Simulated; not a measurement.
Records of electronic-structure calculations.

H2Pb (model cell, started as rutile): phonons and vibrational spectra. Symmetry: P4_2/mnm, No. 136, tetragonal system. The conventional cell has a = 4.954 Å, b = 4.954 Å, c = 3.759 Å, α = 90.00°, β = 90.00°, γ = 90.00°. Nearest to Pb lie 6 H at 2.21 to 2.28 Å. Nearest to H lie 3 Pb at 2.21 to 2.28 Å. Farther neighbours are not listed. The calculation used DFT PBEsol, scalar-relativistic, plane waves, PAW, with cutoff 420 eV, 6×6×8 k-mesh, 2×2×2 q-mesh, Methfessel-Paxton occupations, smearing width 0.15 eV. The space group (within 0.01 Å) is P4_2/mnm and the volume per atom is 15.4 Å³. The electronic character is no gap on this mesh, the highest optical mode at the zone centre (no LO-TO term) is 1069 cm⁻¹ and the lowest optical zone-centre mode is -431 cm⁻¹. The lowest mode on the q mesh (acoustic modes at Γ apart) is -773 cm⁻¹ and the highest frequency on the path or at a solved wavevector is 1069 cm⁻¹. For “imaginary modes on the 2×2×2 q mesh” the answer is yes. It took 1 run, 83 s in all on 8 threads of Arm Neoverse V1, shared host (the runs of this entry). Modes are clearly imaginary (beyond 10i cm⁻¹) at 6 of the 6 irreducible wavevectors, most at q = (0, 0, -0.5) (773.3i cm⁻¹), so this structure is not a minimum of the energy. The optical modes at Γ span -431 to 1069 cm⁻¹ (negative means imaginary). The structure was built from a prototype and need not be the compound's stable phase. The program's warnings: phonon interpolation lacks quadrupole term and vibrations at or below zero. With no gap, or one that is small against the smearing, the frequencies hang on the k mesh and the smearing, most of all near Kohn anomalies. Spin-orbit coupling is left out, which can matter for the heavy elements here. The starting cell was built on a prototype and not taken from a measurement, so the phase need not exist. The q mesh stands for a supercell only 7.5 Å across, so branches between the solved wavevectors are rough. These are harmonic frequencies at zero temperature: anharmonic shifts, linewidths and thermal expansion are left out.

[Hosts, paths, dates, database ids (printed as entryN), source tags and the programs' standing remarks are cut or masked in the printed files.]
